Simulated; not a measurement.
**KF(001) slab, 2 layers: phonons and vibrational spectra**

How does KF(001) slab, 2 layers vibrate, and is this structure a minimum?

Main program and level: unnamed code; DFT LDA, scalar-relativistic, plane waves, PAW.

Report form: the programs' logs are mostly left out.

## (1) The structure

The cell holds 4 atoms: 2 F and 2 K. Cell: a = 3.783 Å, b = 3.783 Å, c = 15.675 Å, α = 90.0°, β = 90.0°, γ = 90.0°. Vacuum lies along c.

## (2) Relaxation

The cell and atoms are relaxed, since residual forces and stress would shift the frequencies.

The program solves this slab on a cell height of its own, 29.1 Å, in place of the one typed.

input.yaml

```yaml
crystal:
  lattice:
    - [2.675, 2.675, 0.0]
    - [-2.675, 2.675, 0.0]
    - [0.0, 0.0, 15.675]
  atoms:
    - { symbol: F, position: [0.5, 0.5, 0.414673] }
    - { symbol: F, position: [0.0, 0.0, 0.585327] }
    - { symbol: K, position: [0.0, 0.0, 0.414673] }
    - { symbol: K, position: [0.5, 0.5, 0.585327] }
  periodic: [true, true, false]
kpoints:
  mp_grid: { grid: [6, 6, 1] }
hamiltonian:
  xc: lda
scf:
  occupations: { method: gaussian, width: 0.02 }
output:
  forces: true
  stress: true
  eigenvalues: true
relax:
  adjacent_minimum: "off"
  f_tol: 0.005
  max_steps: 80
  cell: { stress_2d_tol: 0.02 }
```

The run is started by

```console
$ dft run input.yaml --threads 8 --pin off --max-ram 14336MiB --backend cpu --events-out ev --progress --plain --runs-dir out
```

Wall time 12 s (8 threads of Arm Neoverse V1, shared host); peak memory 0.76 GiB.

The steps of the relaxation:

```csv
step,energy less that of the first step (eV),largest force component (eV/Å),volume (Å³)
1,0.0000,0.2595,417.17
2,-0.1655,0.2307,389.31
3,-0.2024,0.0630,378.93
4,-0.2057,0.0300,375.86
5,-0.2058,0.0013,376.26
6*,-0.1943,0.0016,376.26
7,-0.1959,0.0010,374.37
8*,-0.1949,0.0009,374.37
9,-0.1951,0.0001,374.09
10*,-0.1949,0.0001,374.09
```

Relaxation steps marked * repeat the geometry before them on a plane-wave basis chosen anew for their cell, so energy and pressure can jump there.

Forces are held to the 16 operations that the run works with; a distortion that breaks them can't arise in this run.

| cell as run | before | after | change |
| --- | --- | --- | --- |
| a (Å) | 3.783 | 3.582 | -5.3 % |
| b (Å) | 3.783 | 3.582 | -5.3 % |

The atoms that moved most (Å, along periodic axes as changes of fractional coordinates times the final cell, across vacuum about the mean position):

| atom | dx | dy | dz | length |
| --- | --- | --- | --- | --- |
| F1 | 0.000 | 0.000 | 0.096 | 0.096 |
| F2 | 0.000 | 0.000 | -0.096 | 0.096 |
| K4 | 0.000 | 0.000 | -0.036 | 0.036 |
| K3 | 0.000 | 0.000 | 0.036 | 0.036 |

The relaxed structure:

```xyz
4
Lattice="2.5331 2.5331 0.0000 -2.5331 2.5331 0.0000 0.0000 0.0000 29.1500" Properties=species:S:1:pos:R:3
F     0.0000    2.5331    6.5962
F     0.0000    0.0000    9.0788
K     0.0000    0.0000    6.5359
K     0.0000    2.5331    9.1391
```

Numbers from this step:

| Property | Result |
| --- | --- |
| gap on the k-mesh | 5.478 eV |
| direct gap on mesh | 5.478 eV |
| area per atom | 3.208 Å² |

The relaxation ends with a largest force component of 8.1e-5 eV/Å.

## (3) Tight relaxation

Phonons need a cell at rest on their own settings, so the relaxation is repeated with tight tolerances on forces and stress on the k mesh and occupations of the first response run.

input.yaml

```yaml
crystal:
  lattice:
    - [2.5331066826, 2.5331066826, 0.0]
    - [-2.5331066826, 2.5331066826, 0.0]
    - [0.0, 0.0, 29.1500029]
  atoms:
    - { symbol: F, position: [0.5, 0.5, 0.226283672] }
    - { symbol: F, position: [0.0, 0.0, 0.3114521236] }
    - { symbol: K, position: [0.0, 0.0, 0.2242169965] }
    - { symbol: K, position: [0.5, 0.5, 0.313518799] }
  periodic: [true, true, false]
kpoints:
  mp_grid: { grid: [8, 8, 1] }
hamiltonian:
  xc: lda
scf:
  occupations: { method: fixed }
output:
  forces: true
  stress: true
  eigenvalues: true
  write_density: true
  write_potential: true
  elf: true
  volumetric_format: npy
relax:
  adjacent_minimum: "off"
  f_tol: 0.001
  max_steps: 60
  cell: { stress_2d_tol: 0.002 }
```

It took 5.1 s on 8 threads; peak memory 0.77 GiB; 29 s of CPU time.

Little changed from the start: no atom moved by 0.005 Å and no cell edge by 0.1 %.

ELF in the ac plane at fractional y = 0.000, with atoms of F and K within 0.2 Å of it. It is the smooth field of the valence electrons, not physical close to the nuclei.

Ten even steps from '0' (0.00) to '9' (0.86), each cell a mean:
```
00000000000000
00000000000000
00000000000000
00000000000000
00000000000000
00000000000000
00000000000000
00000000000000
00000000000000
00000000000000
00000000000000
00000000000000
00000000000000
00000000000000
00000000000000
55431000001345
78974100015898
55421000001345
89995100016999
66531000001456
00000000000000
00000000000000
00000000000000
00000000000000
```
Columns run along a (3.6 Å), rows up along c (29.2 Å). Atoms in or near the plane, at fractional coordinates: F at (0.00, 0.31), K at (0.00, 0.22).

Valence density in the ac plane at fractional y = 0.000, with atoms of F and K within 0.2 Å of it. It is the smooth field of the valence electrons, not physical close to the nuclei.

Ten steps, logarithmic in the rise over the least value, from '0' (0.00 × 1e0 e/Å³) to '9' (7.98 × 1e0 e/Å³), each cell a mean:
```
00000000000000
00000000000000
00000000000000
00000000000000
00000000000000
00000000000000
00000000000000
00000000000000
00000000000000
00000000000000
00000000000000
00000000000000
00000000000000
00000000000000
00000000000000
43210000000123
99742100012579
44321000001234
88753100013578
44310000001234
00000000000000
00000000000000
00000000000000
00000000000000
```
Columns run along a (3.6 Å), rows up along c (29.2 Å). Atoms in or near the plane, at fractional coordinates: F at (0.00, 0.31), K at (0.00, 0.22).

Electrostatic potential energy in the ac plane at fractional y = 0.000, with atoms of F and K within 0.2 Å of it. With pseudopotentials it is smooth inside the atoms' cores, unlike the true potential.

Ten even steps from '_' (-22 eV) to '@' (1 eV), each cell a mean:
```
@@@@@@@@@@@@@@@@@@@@@@@@@@@@
@@@@@@@@@@@@@@@@@@@@@@@@@@@@
@@@@@@@@@@@@@@@@@@@@@@@@@@@@
@@@@@@@@@@@@@@@@@@@@@@@@@@@@
@@@@@@@@@@@@@@@@@@@@@@@@@@@@
@@@@@@@@@@@@@@@@@@@@@@@@@@@@
@@@@@@@@@@@@@@@@@@@@@@@@@@@@
@@@@@@@@@@@@@@@@@@@@@@@@@@@@
@@@@@@@@@@@@@@@@@@@@@@@@@@@@
@@@@@@@@@@@@@@@@@@@@@@@@@@@@
@@@@@@@@@@@@@@@@@@@@@@@@@@@@
@@@@@@@@@@@@@@@@@@@@@@@@@@@@
@@@@@@@@@@@@@@@@@@@@@@@@@@@@
@@@@@@@@@@@@@@@@@@@@@@@@@@@@
@@@@@@@@@@@@@@@@@@@@@@@@@@@@
%%@@@@@@@@@@@@@@@@@@@@@@@@@@
____--@@@@@@@@@@@@@@@@##::__
**##%%%%@@@@@@@@@@@@@@%%##**
______::##%%@@@@@@%%**..____
++++**%%%%@@@@@@@@@@%%##**++
@@@@@@@@@@@@@@@@@@@@@@@@@@@@
@@@@@@@@@@@@@@@@@@@@@@@@@@@@
@@@@@@@@@@@@@@@@@@@@@@@@@@@@
@@@@@@@@@@@@@@@@@@@@@@@@@@@@
```
Columns run along a (3.6 Å; values clipped at the 3rd and 97th percentile), rows up along c (29.2 Å). Atoms in or near the plane, at fractional coordinates: F at (0.00, 0.31), K at (0.00, 0.22).

The largest force component left is 0.092 meV/Å, within the tolerances set.

## (4) Modes at Γ

The zone centre comes first: it holds the modes that light can see, as far as symmetry allows. The response to a homogeneous field gives the Born charges and the dielectric tensor.

input.yaml

```yaml
crystal:
  lattice:
    - [2.5330167965, 2.5330167965, 0.0]
    - [-2.5330167965, 2.5330167965, 0.0]
    - [0.0, 0.0, 29.1500029]
  atoms:
    - { symbol: F, position: [0.5, 0.5, 0.2262840572] }
    - { symbol: F, position: [0.0, 0.0, 0.3114517383] }
    - { symbol: K, position: [0.0, 0.0, 0.2242154458] }
    - { symbol: K, position: [0.5, 0.5, 0.3135203498] }
  periodic: [true, true, false]
kpoints:
  mp_grid: { grid: [8, 8, 1] }
hamiltonian:
  xc: lda
scf:
  occupations: { method: fixed }
output:
  eigenvalues: true
phonons:
  method: dfpt
  dielectric: true
```

The job ended after 32 s (8 threads; peak memory 1.2 GiB).

This step gave:

- gap on the k-mesh: 5.477 eV
- sum-rule residual before enforcement: 1.10e-5 eV/Å²
- miss of the charge sum rule: 3.09e-5 e
- point group: 4/mmm
- highest optical mode at the zone centre (no LO-TO term): 284.3 cm⁻¹
- lowest optical zone-centre mode: 69.31 cm⁻¹
- largest Born charge (third of the trace): -0.9706 e

Without the LO-TO term. Patterns of degenerate modes are one choice out of their space. Modes at Γ, with each element's share of the kinetic energy:

| mode | frequency (cm⁻¹) | symmetry | F % | K % |
| --- | --- | --- | --- | --- |
| 1 | 0.0 | acoustic | 33 | 67 |
| 2 | 0.0 | acoustic | 33 | 67 |
| 3 | 0.0 | acoustic | 33 | 67 |
| 4 | 69.3 | Eg | 33 | 67 |
| 5 | 69.3 | Eg | 33 | 67 |
| 6 | 161.8 | A1g | 0 | 100 |
| 7 | 191.6 | A1g | 100 | 0 |
| 8 | 236.8 | Eu | 67 | 33 |
| 9 | 236.8 | Eu | 67 | 33 |
| 10 | 239.7 | Eg | 67 | 33 |
| 11 | 239.7 | Eg | 67 | 33 |
| 12 | 284.3 | A2u | 67 | 33 |

Displacements in mode 4 (69.3 cm⁻¹), the largest set to 1:
```
F1   0.00 -1.00  0.00
F2   0.00  1.00  0.00
K3   0.00 -1.00  0.00
K4   0.00  1.00  0.00
```

Displacements in mode 10 (239.7 cm⁻¹), the largest set to 1:
```
F1   0.00  1.00  0.00
F2   0.00 -1.00  0.00
K3   0.00 -0.48  0.00
K4   0.00  0.48  0.00
```

High-frequency dielectric tensor, averaged over the cell of height 29.2 Å or as lengthened by the program, vacuum included. Tensor:

```
       x      y      z
x  1.208      0      0
y      0  1.208      0
z      0      0  1.101
```

Born charge (rows field, columns displacement) (e), principal values of the symmetric part by kind of site:

| atom | atoms with these values | low | middle | high | mean |
| --- | --- | --- | --- | --- | --- |
| F1 | 2 | -1.20 | -1.20 | -0.52 | -0.97 |
| K3 | 2 | 0.52 | 1.20 | 1.20 | 0.97 |

In full for K3:

```
1.20 0.00 0.00
0.00 1.20 0.00
0.00 0.00 0.52
```

Transverse modes. Infrared lines, with heights relative to the strongest:

```
position (cm⁻¹)  label  relative intensity
             69     Eg                 0.0
            162    A1g                 0.0
            192    A1g                 0.0
            237     Eu                 100
            240     Eg                 0.0
            284    A2u                 9.4
```

Before it was imposed, the acoustic sum rule was missed by 1.1e-5 eV/Å² and the charge sum rule by 3.1e-5 e. Small misses are needed for a sound result but don't prove that mesh and cutoff are converged. The lowest optical mode is real, 69.3 cm⁻¹.

## (5) The dispersion

Stability and thermal properties need the whole zone. Linear response on a 4×4×1 q mesh gives force constants as far as a supercell of that size would, and the tensors from the zone-centre run are typed in so that the long-range dipole term is interpolated apart.

input.yaml, the sections that differ from step 4:

```yaml
phonons:
  method: dfpt
  qmesh: [4, 4, 1]
  temperatures: { t_max: 1000, t_step: 50 }
  qpath:
    path: [[0.0, 0.0, 0.0], [0.0, 0.5, 0.0], [0.5, 0.5, 0.0], [0.0, 0.0, 0.0]]
    npoints: 10
  isolated: true
  non_analytic_term:
    high_frequency_dielectric_tensor: [[1.2079, 0.0, 0.0], [0.0, 1.2079, 0.0], [0.0, 0.0, 1.1012]]
    born_effective_charges:
      - { species: F, tensor: [[-1.1963, 0.0, 0.0], [0.0, -1.1963, 0.0], [0.0, 0.0, -0.5191]] }
      - { species: F, tensor: [[-1.1963, 0.0, 0.0], [0.0, -1.1963, 0.0], [0.0, 0.0, -0.5191]] }
      - { species: K, tensor: [[1.1963, 0.0, 0.0], [0.0, 1.1963, 0.0], [0.0, 0.0, 0.5191]] }
      - { species: K, tensor: [[1.1963, 0.0, 0.0], [0.0, 1.1963, 0.0], [0.0, 0.0, 0.5191]] }
    source: "zone-centre run at this cell"
# crystal, kpoints, hamiltonian, scf, output: as in step 4
```

The job ended after 3.8 min (8 threads; peak memory 1.7 GiB).

This step gave:

| Quantity | Value |
| --- | --- |
| sum-rule residual before enforcement | 1.04e-5 eV/Å² |
| lowest frequency on the path | 0 cm⁻¹ |
| highest frequency on the path or at a solved wavevector | 319.3 cm⁻¹ |
| lowest mode on the q mesh (acoustic modes at Γ apart) | 36.23 cm⁻¹ |

Frequencies (cm⁻¹) solved at each irreducible wavevector; negative means imaginary. Frequencies by wavevector, by row:

```
q in reciprocal lattice units  star  mode 1  mode 2  mode 3  mode 4  mode 10  mode 11  mode 12
                        0 0 0     1       0       0       0    69.3    239.7    239.7    284.3
                     0 0.25 0     4    36.2    88.3   107.2   116.1    229.1    282.9    318.7
                     0 -0.5 0     2    86.4    86.4   137.6   137.6    213.2    283.9    283.9
                  0.25 0.25 0     4    45.9    76.9   115.7     121    245.9    256.8    280.5
                  0.25 -0.5 0     4    76.4    76.4   130.9   130.9      238    259.6    259.6
                  -0.5 -0.5 0     1    67.8    67.8   107.4   107.4    246.4    250.7    250.7
```

Interpolated from a 4×4×1 q mesh, with the LO-TO term (at Γ the limit along the path; where Γ stands inside the path, tables give the limit on arrival). Phonon branches along the path, in cm⁻¹:

```
  point  branch 1  branch 2  branch 3  branch 4  branch 9  branch 10  branch 11  branch 12
      Γ         0         0         0        69       237        240        240        284
halfway        36        88       107       116       228        229        283        319
      X        86        86       138       138       213        213        284        284
halfway        76        76       131       131       238        238        260        260
      M        68        68       107       107       246        246        251        251
halfway        46        77       116       121       242        246        257        280
      Γ         0         0         0        69       237        240        240        284
```

Tetrahedra on a 20×20×1 mesh, mean over bins of 5 cm-1. Interpolated from a 4×4×1 q mesh. Phonon density of states against wavenumber; read off at these points:

| wavenumber (cm⁻¹) | phonon density of states (1/cm⁻¹/cell) |
| --- | --- |
| 2 | 0.00345 |
| 18 | 0.00715 |
| 32 | 0.0122 |
| 48 | 0.0189 |
| 62 | 0.0313 |
| 78 | 0.0358 |
| 92 | 0.0360 |
| 108 | 0.0474 |
| 122 | 0.0553 |
| 138 | 0.0662 |
| 152 | 0.0416 |
| 168 | 0.0424 |
| 182 | 0.095 |
| 192 | 0.113 |
| 198 | 0.0428 |
| 212 | 0.00809 |
| 228 | 0.0518 |
| 238 | 0.0976 |
| 242 | 0.0960 |
| 258 | 0.0269 |
| 272 | 0.0361 |
| 278 | 0.0665 |
| 288 | 0.0151 |
| 302 | 0.0146 |
| 318 | 0.0125 |

The partial phonon density of states has structure finer than the step of the table below, so its rows give means over 10 cm⁻¹, whole bins alone (the curve runs from -15.1 to 344 cm⁻¹). Peaks (cm⁻¹: height): F 181.2: 0.0616, 239.9: 0.0621, 278.2: 0.0486, 305.3: 0.0142; K 66.1: 0.0336, 79.7: 0.0309, 91.0: 0.0311, 122.5: 0.0424, 136.1: 0.0456, 156.4: 0.0433, 190.2: 0.0519.

Phonopy on the run's constants, 15x15x1 mesh, Gaussian sigma 2.6 cm-1. Interpolated from a 4×4×1 q mesh. The partial phonon density of states by wavenumber; means over each step; values in 1/cm⁻¹/cell:

```
wavenumber (cm⁻¹)        F        K
              -10   4.6e-4   9.5e-4
                0  0.00112  0.00231
               10  0.00124  0.00257
               20  0.00209  0.00439
               30  0.00347  0.00740
               40  0.00467   0.0103
               50  0.00647   0.0147
               60  0.00820   0.0189
               70   0.0116   0.0270
               80   0.0110   0.0264
               90   0.0101   0.0261
              100   0.0104   0.0279
              110   0.0128   0.0361
              120   0.0104   0.0379
              130  0.00805   0.0338
              140  0.00822   0.0378
              150  0.00933   0.0267
              160   0.0140   0.0354
              170   0.0307   0.0300
              180   0.0547   0.0323
              190   0.0446   0.0456
              200   0.0131   0.0179
              210  0.00914  0.00566
              220   0.0281  0.00700
              230   0.0466   0.0163
              240   0.0596   0.0255
              250   0.0475   0.0148
              260   0.0249  0.00330
              270   0.0301  0.00483
              280   0.0377  0.00934
              290   0.0147  0.00312
              300  0.00935  0.00285
              310  0.00825  0.00236
              320  0.00665  0.00226
              330   7.1e-4   2.4e-4
```

Symmetry leaves 6 wavevectors to solve. The lowest mode among them, the acoustic zeros apart, lies at q = (0, 0.25, 0) and is real, 36.2 cm⁻¹.

## (6) What came out

- space group after relaxation (within 0.01 Å): P4/nmm
- area per atom: 3.21 Å²
- gap on the k-mesh: 5.48 eV
- highest optical mode at the zone centre (no LO-TO term): 284 cm⁻¹
- lowest optical zone-centre mode: 69.3 cm⁻¹
- largest Born charge (third of the trace): -0.971 e
- lowest mode on the q mesh (acoustic modes at Γ apart): 36.2 cm⁻¹
- highest frequency on the path or at a solved wavevector: 319 cm⁻¹
- imaginary modes on the 4×4×1 q mesh: none

What this shows: The structure is a minimum as far as tested: no mode is imaginary at the 6 irreducible wavevectors of the 4×4×1 mesh, and the softest away from the acoustic zeros lies at 36 cm⁻¹. Without the field, the optical modes at Γ span 69 to 284 cm⁻¹. The highest mode in this list at Γ, 284.3 cm⁻¹, has its largest share on F (67 % of the kinetic energy). The strongest infrared line is at 237 cm⁻¹. In a sheet or slab the interpolated bending branch near Γ is rough, since the rotational sum rule isn't imposed. Dielectric tensors refer to the cell with its vacuum. The starting cell was built on a prototype and not taken from a measurement. These are harmonic frequencies at zero temperature: anharmonic shifts, linewidths and thermal expansion are left out.

[Logs are printed without paths, hosts, clocks, repeated set-up lines and the standing remarks that a program may print on its own settings, such as how far it seeks lower states.]

[Hosts, paths, dates, database ids (printed as entryN), source tags and the programs' standing remarks are cut or masked in the printed files.]
